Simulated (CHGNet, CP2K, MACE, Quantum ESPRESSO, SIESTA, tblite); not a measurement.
# Counterpoise by hand: graphene on Pt(111) (46 atoms), CP2K double zeta, PBE+D3(BJ)

The cell holds 46 atoms (28 Pt and 18 C). Recipe: 1 layer(s) of graphene at its own lattice constant on a slab of Pt(111) strained in the plane by up to 0.4 % to a common cell of 47 Å^2; gaps of 3.25 Å as starting values, 15 Å of vacuum, lowest layers held; not relaxed, displaced by a Gaussian of 0.01 Å. Lattice constants are starting values near those of PBE.

Calculated with CP2K 2026.2: PBE+D3(BJ); DZVP-UZH, GTH-PBE potentials, 600 Ry; k-points Γ. All runs use one cell and frozen positions; the face is 47.44 Å².

```
                                              run  free energy (eV)
                                       whole cell        -94379.144
                                 lower part alone        -91591.373
                                 upper part alone         -2785.694
lower part, with the upper part's basis functions        -91591.418
upper part, with the lower part's basis functions         -2785.746
```

Task: Find the interaction energy per area with and without counterpoise, and the basis set superposition error of each part.

Worked:

Uncorrected: -94379.144 − (-91591.373) − (-2785.694) = -2.077 eV, or -43.8 meV/Å².

The added functions change the lower part by -91591.418 − (-91591.373) = -0.045 eV and the upper part by -2785.746 − (-2785.694) = -0.052 eV, both downwards, as a larger basis should.

Counterpoise: -94379.144 − (-91591.418) − (-2785.746) = -1.980 eV, or -41.7 meV/Å².

A plane-wave run of the same three cells (Quantum ESPRESSO, PBE+D3(BJ); plane waves, SSSP efficiency, 45/360 Ry; k-points Γ), whose basis doesn't follow the atoms, gives -2.068 eV, or -43.6 meV/Å². The uncorrected value lies 0.2 meV/Å² from it and the corrected one 1.9, on the other side.

Limits: the two programs also differ in potentials, and the geometry isn't a DFT minimum.

Wall times in the study that this comes from, which may hold more runs than are used here (PBE+D3(BJ), k-mesh 1×1×1), on shared hosts:

| program | run | formula | atoms | basis | hardware | runs | wall time |
| --- | --- | --- | --- | --- | --- | --- | --- |
| Quantum ESPRESSO's pw.x | SCF | Pt14C9 | 46 | – | 4 MPI ranks of Arm Neoverse V1 | 1 | 5.5 min |
| Quantum ESPRESSO's pw.x | SCF | Pt | 28 | – | 4 MPI ranks of Arm Neoverse V1 | 1 | 2 min |
| Quantum ESPRESSO's pw.x | SCF | C | 18 | – | 4 MPI ranks of Arm Neoverse V1 | 1 | 37 s |

[Logs are printed without paths, hosts, clocks, repeated set-up lines and the standing remarks that a program may print on its own settings, such as how far it seeks lower states.]

[Hosts, paths, dates, database ids (printed as entryN), source tags and the programs' standing remarks are cut or masked in the printed files.]

[This study's Quantum ESPRESSO runs used version 7.5.]
